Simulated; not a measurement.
## Stack of Mo2NF2 MXene under Ti2N(OH)2 MXene, unshifted in a perpendicular field

Aim: how the stack of Mo2NF2 MXene under Ti2N(OH)2 MXene, unshifted screens a field along its normal, and what the field does to its bands. A positive field points along +c.

Program: an electronic-structure code. Level of theory: plane-wave DFT, PBE-D3(BJ), built-in PAW. Results are calculated unless marked as measured.

**1. Starting point**

The cell holds 12 atoms: 2 F, 2 Mo, 2 N, 2 H, 2 O and 2 Ti. Its edges and angles: a = 2.991 Å, b = 2.991 Å, c = 57.823 Å, α = 90.0°, β = 90.0°, γ = 120.0°. Regions: layer 1: Mo2NF2 MXene, 5 atoms (2 F, 2 Mo and 1 N); layer 2: Ti2N(OH)2 MXene, 7 atoms (2 H, 2 O, 2 Ti and 1 N). Vacuum lies along c.

**2. Relaxation**

The starting cell is a guess, so the in-plane lattice and the atoms are relaxed first, with the slab cut off from its images along the normal.

input.yaml

```yaml
crystal:
  lattice:
    - [2.990988, 0.0, 0.0]
    - [-1.495494, 2.5902715904, 0.0]
    - [0.0, 0.0, 57.8233911724]
  atoms:
    - { symbol: F, position: [0.3333333333, 0.6666666667, 0.3839276727] }
    - { symbol: Mo, position: [0.6666666667, 0.3333333333, 0.4005041248], spin: 1.0 }
    - { symbol: "N", position: [0.0, 0.0, 0.4206563196] }
    - { symbol: Mo, position: [0.3333333333, 0.6666666667, 0.4408085145], spin: 1.0 }
    - { symbol: F, position: [0.6666666667, 0.3333333333, 0.4573849666] }
    - { symbol: H, position: [0.3333333333, 0.6666666667, 0.5006200649] }
    - { symbol: O, position: [0.3333333333, 0.6666666667, 0.5175682234] }
    - { symbol: Ti, position: [0.6666666667, 0.3333333333, 0.5376787795], spin: 1.0 }
    - { symbol: "N", position: [0.0, 0.0, 0.5583461961] }
    - { symbol: Ti, position: [0.3333333333, 0.6666666667, 0.5790136126], spin: 1.0 }
    - { symbol: O, position: [0.6666666667, 0.3333333333, 0.5991241688] }
    - { symbol: H, position: [0.6666666667, 0.3333333333, 0.6160723273] }
  periodic: [true, true, false]
magnetization:
  spin_polarized: true
kpoints:
  mp_grid: { grid: [12, 12, 1] }
hamiltonian:
  xc: pbe
  dispersion: d3bj
scf:
  occupations: { method: fermi_dirac, width: 0.05 }
  convergence: { dr2_threshold: 1.0e-09 }
relax:
  f_tol: 0.004
  max_steps: 90
  cell: {}
output:
  write_potential: true
  write_density: true
  volumetric_format: npy
```

Run with:

```bash
$ dft run input.yaml --threads 4 --pin off --max-ram 6144MiB --backend cpu --events-out ev --progress --plain --runs-dir out
```

Numbers of over 12 decimals in the logs are rounded to 6 here.

What it wrote:

```text
Warning: relax.cell: scf.convergence.dr2_threshold = 1e-9 eV is looser than the 2.18716578636e-10 eV advised for a relaxation that steers and ends on the stress (1e-10 eV for each atom of the cell: 12, times the square of relax.cell.stress_2d_tol = 0.05 N/m over 23.4 Å (the atoms' height at the walk's start and 5 Å past either face), 2.135e-2 GPa, over a crystal's default 0.05). What an SCF threshold leaves in a stress goes as its square root, and in the free energy as the threshold itself, and one threshold admits the most on a small cell: [figures from the program's tests cut] Set scf.convergence.dr2_threshold to 2.18716578636e-10 eV or tighter. [rest of the remark cut]
Engine: dft, x86_64-unknown-linux-gnu
Pseudopotentials: kind: paw
Pseudopotential: F, paw, valence charge 7, recommended cutoff 420 eV (normal), F.paw
Pseudopotential: Mo, paw, valence charge 14, recommended cutoff 420 eV (normal), Mo.paw
Pseudopotential: N, paw, valence charge 5, recommended cutoff 420 eV (normal), N.paw
Pseudopotential: H, paw, valence charge 1, recommended cutoff 420 eV (normal), H.paw
Pseudopotential: O, paw, valence charge 6, recommended cutoff 420 eV (normal), O.paw
Pseudopotential: Ti, paw, valence charge 12, recommended cutoff 420 eV (normal), Ti.paw
Functional definition: PBE
  parameter kappa = 0.804
  parameter beta = 0.066725
  exchange = pbe_x(kappa = kappa, mu = beta*pi^2/3)
  correlation = pbe_c(beta = beta)
Crystal: 12 atoms, lattice volume = 447.985 Å³
Basis set: ecut = 420 eV, 8497 PW (Γ), exchange–correlation on 40×40×800 points (8 copies of the dense FFT grid, shifted against one another)
Bands: 59, of which v1, the nominal top of the filled ones, is band 45 counted from 1 (44 counted from 0)
Symmetry: 6 space group operations
Space group: P3m1 (ITA 156), of the structure as read, at distance tolerance 7.7e-5 Å
Magnetic group: BNS 156.49 (UNI 1279), of the structure as read, at distance tolerance 7.7e-5 Å
k-points: 19 of 144 (time reversal used)
Non-local potential: F, projectors of the file, l = 0: 2, l = 1: 2, l = 2: 1
Non-local potential: Mo, projectors of the file, l = 0: 3, l = 1: 2, l = 2: 2, l = 3: 1
Non-local potential: N, projectors of the file, l = 0: 2, l = 1: 2, l = 2: 1
Non-local potential: H, projectors of the file, l = 0: 2, l = 1: 1
Non-local potential: O, projectors of the file, l = 0: 2, l = 1: 2, l = 2: 1
Non-local potential: Ti, projectors of the file, l = 0: 3, l = 1: 2, l = 2: 3, l = 3: 1
PAW form: soft (Blöchl's): semilocal exchange-correlation on the pseudo side does not see the compensation charge
PAW one-centre angular grid: F, 110 points (default); XC on 64 Gauss nodes
PAW one-centre angular grid: Mo, 590 points (default); XC on 64 Gauss nodes
PAW one-centre angular grid: N, 110 points (default); XC on 64 Gauss nodes
PAW one-centre angular grid: H, 110 points (default); XC on 64 Gauss nodes
PAW one-centre angular grid: O, 110 points (default); XC on 64 Gauss nodes
PAW one-centre angular grid: Ti, 590 points (default); XC on 64 Gauss nodes
Starting moments: Σ|m| = 4 μB on 4 of 12 sites
Initial wavefunctions: pseudopotential atomic-orbital guess
Functional: x = pbe(κ = 0.804, μ = 0.219515), c = pbe(β = 0.066725)
SCF iter   1: F=—  HF=-18480.105579 eV  |F-HF|=—  |Δ(HF+E_count)|=         —  Δρ=4.70e-2 (↑4.70e-2 ↓4.33e-2)  dr2=1.32e2  dr2_m=2.58e-1  M=2.739 μB ∫|m|=2.771 μB  β_m=0.30  ethr=3.10e-3  ⟨swp⟩=15.7  Hψ=15619  notcnv=0  defer=6
Mixer restart at iter 1: flushing history
preconditioner: auto → LDOS  [metal: Δε(μ)=0.024 eV  Ē_g=11.089 eV  σ=0.050 eV  W_gap=0.12  n_scr=38 (ndim 8)  ℏωp=12.4 eV  f_vac=0.722  D(μ)=7.04/eV (n_scr^D=30)]
spin=Collinear: LDOS preconditioning applied to the charge; magnetization (m = ρ↑ − ρ↓) channel mixes plain (no charge-response kernel on spin).
SCF iter   2: F=—  HF=-18471.999236 eV  |F-HF|=—  |Δ(HF+E_count)|=    8.11e0  Δρ=3.06e-2 (↑3.06e-2 ↓2.78e-2)  dr2=5.50e1  dr2_m=1.90e-1  M=2.606 μB ∫|m|=2.666 μB  β_m=0.49  ethr=3.10e-3  ⟨swp⟩=4.6  Hψ=5706  notcnv=0  defer=100
SCF iter   3: F=—  HF=-18468.069078 eV  |F-HF|=—  |Δ(HF+E_count)|=    3.93e0  Δρ=1.23e-2 (↑1.23e-2 ↓8.78e-3)  dr2=1.85e2  dr2_m=6.01e-2  M=2.074 μB ∫|m|=2.175 μB  β_m=0.59  ethr=3.10e-3  ⟨swp⟩=12.8  Hψ=11843  notcnv=0  defer=177  recentre
SCF iter   4: F=—  HF=-18468.096275 eV  |F-HF|=—  |Δ(HF+E_count)|=   2.72e-2  Δρ=1.13e-2 (↑1.13e-2 ↓8.92e-3)  dr2=1.58e2  dr2_m=3.95e-2  M=2.129 μB ∫|m|=2.213 μB  β_m=0.61  ethr=3.10e-3  ⟨swp⟩=5.7  Hψ=4575  notcnv=0  defer=112
SCF iter   5: F=—  HF=-18467.591284 eV  |F-HF|=—  |Δ(HF+E_count)|=   5.05e-1  Δρ=9.01e-3 (↑9.01e-3 ↓6.22e-3)  dr2=7.00e1  dr2_m=4.18e-2  M=2.175 μB ∫|m|=2.263 μB  β_m=0.73  ethr=3.10e-3  ⟨swp⟩=5.8  Hψ=4341  notcnv=0  defer=92
SCF iter   6: F=—  HF=-18467.461504 eV  |F-HF|=—  |Δ(HF+E_count)|=   1.30e-1  Δρ=5.43e-3 (↑5.43e-3 ↓3.64e-3)  dr2=5.93e1  dr2_m=1.43e-2  M=2.011 μB ∫|m|=2.072 μB  β_m=0.87  ethr=3.10e-3  ⟨swp⟩=4.7  Hψ=3619  notcnv=0  defer=88
SCF iter   7: F=—  HF=-18467.257546 eV  |F-HF|=—  |Δ(HF+E_count)|=         —  Δρ=5.93e-3 (↑5.93e-3 ↓4.11e-3)  dr2=7.13e0  dr2_m=7.98e-2  M=1.190 μB ∫|m|=1.232 μB  β_m=0.87  ethr=3.10e-3  ⟨swp⟩=6.0  Hψ=4372  notcnv=0  defer=102
SCF iter   8: F=—  HF=-18467.183130 eV  |F-HF|=—  |Δ(HF+E_count)|=   7.44e-2  Δρ=3.84e-3 (↑3.84e-3 ↓2.81e-3)  dr2=2.18e0  dr2_m=3.99e-2  M=0.793 μB ∫|m|=0.827 μB  β_m=0.29  ethr=3.10e-3  ⟨swp⟩=4.4  Hψ=3375  notcnv=1  defer=97
SCF iter   9: F=—  HF=-18467.146855 eV  |F-HF|=—  |Δ(HF+E_count)|=   3.63e-2  Δρ=2.71e-3 (↑2.71e-3 ↓1.92e-3)  dr2=1.08e0  dr2_m=1.87e-2  M=0.584 μB ∫|m|=0.622 μB  β_m=0.61  ethr=2.42e-3  ⟨swp⟩=3.2  Hψ=2771  notcnv=0  defer=110
SCF iter  10: F=—  HF=-18467.105621 eV  |F-HF|=—  |Δ(HF+E_count)|=   4.12e-2  Δρ=1.58e-3 (↑1.58e-3 ↓1.47e-3)  dr2=8.86e-2  dr2_m=4.77e-3  M=0.085 μB ∫|m|=0.220 μB  β_m=0.82  ethr=1.20e-3  ⟨swp⟩=5.9  Hψ=3808  notcnv=1  defer=126
SCF iter  11: F=—  HF=-18467.121301 eV  |F-HF|=—  |Δ(HF+E_count)|=   1.57e-2  Δρ=7.32e-4 (↑6.47e-4 ↓7.32e-4)  dr2=7.79e-2  dr2_m=6.46e-4  M=0.183 μB ∫|m|=0.213 μB  β_m=0.91  ethr=9.84e-5  ⟨swp⟩=6.1  Hψ=5357  notcnv=0  defer=133
SCF iter  12: F=—  HF=-18467.135479 eV  |F-HF|=—  |Δ(HF+E_count)|=   1.42e-2  Δρ=5.85e-4 (↑5.85e-4 ↓4.13e-4)  dr2=3.08e-1  dr2_m=3.74e-4  M=0.101 μB ∫|m|=0.124 μB  β_m=0.82  ethr=8.65e-5  ⟨swp⟩=5.0  Hψ=3871  notcnv=0  defer=114  recentre
[...]
relax step  14: F+E_penalty+E_count = -18471.47486015 eV  Δ(F+E_penalty+E_count) = +1.229e-4 eV  max|allowed force component| = 8.855e-4 eV/Å  Δτ_max = 0.0018 Å  P = +0.001 N/m  Ω = 416.613 Å³  energy of the carried Pulay correction = +1.026e-3 eV  fix = [c, alpha, beta]  reactions: c +0.000 N/m  (10 SCF iters, accepted)
iter 1 solved again at ethr=1.62e-7 eV; its pass at ethr=3.10e-3 eV (dr2=1.46e-4 eV) is discarded
SCF iter   1: F=—  HF=-18471.473731 eV  |F-HF|=—  |Δ(HF+E_count)|=         —  Δρ=6.53e-6 (↑6.53e-6 ↓6.53e-6)  dr2=1.14e-7  dr2_m=5.66e-12  M=-0.000 μB ∫|m|=0.000 μB  β_m=0.65  ethr=1.62e-7  ⟨swp⟩=7.4  Hψ=26444  notcnv=0
preconditioner: auto → LDOS  [metal: Δε(μ)=0.003 eV  Ē_g=10.718 eV  σ=0.050 eV  W_gap=0.01  n_scr=34 (ndim 8)  ℏωp=13.9 eV  f_vac=0.720  D(μ)=5.82/eV (n_scr^D=28)]
spin=Collinear: LDOS preconditioning applied to the charge; magnetization (m = ρ↑ − ρ↓) channel mixes plain (no charge-response kernel on spin).
SCF iter   2: F=—  HF=-18471.473652 eV  |F-HF|=—  |Δ(HF+E_count)|=   7.93e-5  Δρ=2.21e-6 (↑2.21e-6 ↓2.21e-6)  dr2=6.12e-8  dr2_m=3.47e-12  M=-0.000 μB ∫|m|=0.000 μB  β_m=0.52  ethr=1.26e-10  ⟨swp⟩=5.9  Hψ=8104  notcnv=0
SCF iter   3: F=—  HF=-18471.473652 eV  |F-HF|=—  |Δ(HF+E_count)|=   2.23e-8  Δρ=1.06e-6 (↑1.06e-6 ↓1.06e-6)  dr2=1.04e-8  dr2_m=2.44e-12  M=-0.000 μB ∫|m|=0.000 μB  β_m=0.66  ethr=6.80e-11  ⟨swp⟩=2.9  Hψ=3624  notcnv=0
SCF iter   4: F=—  HF=-18471.473652 eV  |F-HF|=—  |Δ(HF+E_count)|=   8.00e-9  Δρ=1.98e-7 (↑1.98e-7 ↓1.95e-7)  dr2=4.05e-10  dr2_m=7.46e-13  M=-0.000 μB ∫|m|=0.000 μB  β_m=0.61  ethr=1.16e-11  ⟨swp⟩=3.3  Hψ=4477  notcnv=0
SCF iter   5: F=-18471.473652 eV  HF=-18471.473652 eV  |F-HF|=1.75e-10  |Δ(HF+E_count)|=  4.69e-10  Δρ=4.75e-8 (↑4.64e-8 ↓4.75e-8)  dr2=1.52e-10  dr2_m=2.52e-13  M=-0.000 μB ∫|m|=0.000 μB  ethr=1.00e-12  ⟨swp⟩=14.7  Hψ=19577  notcnv=0
the starting moments were not kept: the SCF closed with an absolute magnetisation of 4.9e-6 μB, where they sum to 4 μB in size (4 sites). That is at most 0.1 of that sum. Measured as dr2_m measures the in/out step, that magnetisation stands 3.8e-12 eV from none, at or under the dr2_threshold of 1.0e-9 eV: it is no larger than a step whose dr2_m would equal this threshold.
SCF 15 converged in 5 iterations: F = -18471.473652 eV  dr2 = 1.52e-10
relax step  15: F+E_penalty+E_count = -18471.47365217 eV  Δ(F+E_penalty+E_count) = +1.208e-3 eV  max|allowed force component| = 8.993e-4 eV/Å  Δτ_max = 0.0000 Å  P = -0.019 N/m  Ω = 416.613 Å³  fix = [c, alpha, beta]  reactions: c -0.000 N/m  stress off target by 1.88e-2 N/m on what of the cell is left free  SCF on the basis re-selected at this cell (its energy is not comparable with the rows above)  (5 SCF iters)
basis re-selected at this cell: Δ(F+E_penalty+E_count) = +1.208e-3 eV, ΔP = -0.020 N/m vs the last step (what re-selecting the basis moved, of the pressure what is left beyond the Pulay correction that the steps carried, after the strain that the cell walked since its last selection, with what the two solves' SCF thresholds leave and, on support functions, any second-order correction that the steps lacked; it is no m [...]
WARN: The output density's exchange-correlation potential varies sharply where the density is thin. Do not read a vacuum level from v_tot or v_xc, or from such a field of the output density. On a cell that repeats whose density bears no net charge and no dipole along the vacuum's axis use v_es (v_loc + v_h of the components); under efield.dipole_correction with no amplitude use v_es + v_field, which holds any externa [...]
SCF converged after 5 iterations
Magnetization: -0.0000 μB (45.0000 up, 45.0000 down)
Absolute magnetization: 0.0000 μB (∫|ρ↑−ρ↓|, with the PAW one-centre terms)
Spin contamination: 0.0000 ħ² per cell (⟨S²⟩ above its minimum at these occupations)
Per-site moments (μB) at R_I (Å): [(-7.95774619109044e-8, 0.922139), (-1.2889507695972e-6, 0.900304), (3.3462429356536516e-8, 0.885553), (-1.6648495439180852e-6, 0.885553), (-1.198520945488191e-7, 0.909654), (-3.719880281601416e-10, 0.402974), (-1.993303058865488e-10, 0.402974), (-7.219478903950244e-9, 0.836264), (-2.7648206774623614e-9, 0.836264), (1.245758051517916e-8, 0.836454), (-1.5998912558599846e-9, 0.402485), (-2.594896601539881e-10, 0.402485)]
Free energy (F): -18471.473652 eV
Harris-Foulkes:  -18471.473652 eV  (|F-HF|=1.75e-10)
Internal energy: -18471.430107 eV  (E = F + TS)
E sigma→0 (E₀):  -18471.451880 eV
Entropy (-TS):   -0.043545 eV (-3.629 meV/atom)
Fermi energy:    -3.905069 eV
--- Per-component energies (eV) ---
  E_band       = -2179.875547
  E_kinetic    = 2494.189476
  E_local      = -967772.020316  (includes V_loc(G=0)·N_el)
  E_nonlocal   = 639.191769
  E_hartree    = 482303.424042
  E_xc         = -1009.816637
  E_vxc        = -1274.652081  (∫ρ·V_xc dr)
  E_paw        = -9471.643948  (= ΣΔE_a)
  E_vpaw       = -873.447342  (= ΣTr[D̂ρ^β])
  E_aug_tail   = 0.007366  (compensation charges beyond the density's cutoff)
  E_ewald      = 474348.176971
  E_disp       = -2.938829  (pairwise vdW)
  E_smearing   = -0.043545  (= −TS)
  E_closure    = -0.000000  (closes the sum)
  Σ components = -18471.473652   (vs F -18471.473652, Δ=0.00e0)
--- Forces (eV/Å), atoms counted from 1 ---
  atom   1  F      0.00000000     0.00000000    -0.00037075
  atom   2  Mo     0.00000000     0.00000000    -0.00015588
  atom   3  N      0.00000000     0.00000000    -0.00021365
  atom   4  Mo    -0.00000000    -0.00000000     0.00037638
  atom   5  F      0.00000000     0.00000000     0.00019275
  atom   6  H      0.00000000     0.00000000    -0.00013240
  atom   7  O      0.00000000     0.00000000     0.00089931
  atom   8  Ti     0.00000000    -0.00000000    -0.00084905
  atom   9  N      0.00000000    -0.00000000     0.00088892
  atom  10  Ti    -0.00000000     0.00000000    -0.00033476
  atom  11  O      0.00000000    -0.00000000    -0.00042911
  atom  12  H      0.00000000    -0.00000000     0.00012846
  max |Σ_I F_I| component: 2.08e-7 eV/Å
--- 2D stress c σ (N/m, compression-positive) ---
       -0.018796       0.000000       0.000000
        0.000000      -0.018796       0.000000
        0.000000       0.000000      -0.000000
  P = ½ c Tr σ = -0.0188 N/m
--- Band table (eV; the first three rows and the last of 38) ---
  k-point 0 ↑: bands = [... 41 lower, -5.3966, -5.3966, -4.7739, -4.5409, -4.1395, -4.1395, -4.0522, -4.0522, ... 10 higher]
  k-point 1 ↑: bands = [... 41 lower, -5.6682, -5.2241, -4.7116, -4.4702, -4.3007, -4.2589, -4.0384, -3.9920, ... 10 higher]
  k-point 2 ↑: bands = [... 41 lower, -5.9242, -5.0241, -4.7152, -4.6125, -4.4568, -4.1604, -3.8564, -3.6134, ... 10 higher]
  k-point 18 ↓: bands = [... 41 lower, -4.5055, -4.4260, -4.2820, -3.4666, -3.3811, -3.2484, -3.1673, -3.0968, ... 10 higher]
  the weakly bound empty levels are not read free of the cell's end (no_gap_told)
--- Relaxed structure (13 steps of the walk, 13 accepted, 2 SCFs on fresh bases) ---
  F+E_penalty+E_count = -18471.47365217 eV   max|allowed force component| = 8.993e-4 eV/Å   (the final SCF, on the basis selected at the relaxed cell)
  cell:  # Å, volume = 416.6133 Å³
    - [2.884360, -3.9460278725999674e-18, 0]
    - [-1.442180, 2.497929, 0]
    - [0, 0, 57.8233911724]
  atoms:
    - { symbol: F, position: [0.333333, 0.666667, 0.371690] }
    - { symbol: Mo, position: [0.666667, 0.333333, 0.397482] }
    - { symbol: N, position: [-8.756179384737315e-19, 0, 0.421880] }
    - { symbol: Mo, position: [0.333333, 0.666667, 0.445311] }
    - { symbol: F, position: [0.666667, 0.333333, 0.473618] }
    - { symbol: H, position: [0.333333, 0.666667, 0.498619] }
    - { symbol: O, position: [0.333333, 0.666667, 0.515513] }
    - { symbol: Ti, position: [0.666667, 0.333333, 0.537126] }
    - { symbol: N, position: [8.76459262186957e-19, 0, 0.557121] }
    - { symbol: Ti, position: [0.333333, 0.666667, 0.577130] }
    - { symbol: O, position: [0.666667, 0.333333, 0.599671] }
    - { symbol: H, position: [0.666667, 0.333333, 0.616545] }
```

Wall time 7.2 min (4 threads of Intel Xeon Platinum 8488C (Sapphire Rapids), shared host); peak memory 1.5 GiB.

Relaxation path:

```csv
step,energy less that of the first step (eV),largest force component (eV/Å),volume (Å³)
1,0.0000,6.2082,447.99
2,-2.3746,3.2053,461.15
3,-3.2314,2.0174,460.02
4,-3.6907,0.7948,453.43
5,-4.0461,1.4951,440.80
6,-4.3035,0.5299,425.70
7,-4.3522,0.3364,419.53
8,-4.3659,0.3056,417.27
9,-4.3686,0.0508,417.52
10,-4.3687,0.0044,417.54
11,-4.3688,0.0010,417.53
12*,-4.3472,0.0040,417.53
13,-4.3486,0.0042,416.50
14,-4.3485,0.0009,416.61
15*,-4.3473,0.0009,416.61
```

Relaxation steps marked * repeat the geometry before them on a plane-wave basis chosen anew for their cell, so energy and pressure can jump there.

Forces are held to the 6 operations that the run works with; a distortion that breaks them can't arise in this run.

```csv
cell as run,before,after,change
a (Å),2.991,2.884,-3.6 %
b (Å),2.991,2.884,-3.6 %
```

The atoms that moved most (Å, along periodic axes as changes of fractional coordinates times the final cell, across vacuum about the mean position):

```csv
atom,dx,dy,dz,length
F5,0.000,0.000,0.939,0.939
F1,0.000,0.000,-0.708,0.708
Mo4,0.000,0.000,0.260,0.260
Mo2,0.000,0.000,-0.175,0.175
O7,0.000,0.000,-0.119,0.119
H6,0.000,0.000,-0.116,0.116
Ti10,0.000,0.000,-0.109,0.109
N9,0.000,0.000,-0.071,0.071
```

Numbers from this step:

| Item | Value |
| --- | --- |
| energy at zero smearing | -18471.4519 eV |

The lattice constant a goes from 2.991 to 2.884 Å.

(Part 1 of 3 ends here.)

[Logs are printed without paths, hosts, clocks, repeated set-up lines and the standing remarks that a program may print on its own settings, such as how far it seeks lower states.]

[Hosts, paths, dates, database ids (printed as entryN), source tags and the programs' standing remarks are cut or masked in the printed files.]

[Maps of the electrostatic potential energy from the program leave out the sawtooth potential of an applied field or a dipole correction, so their vacuum need not be flat; planar profiles and work functions include it.]
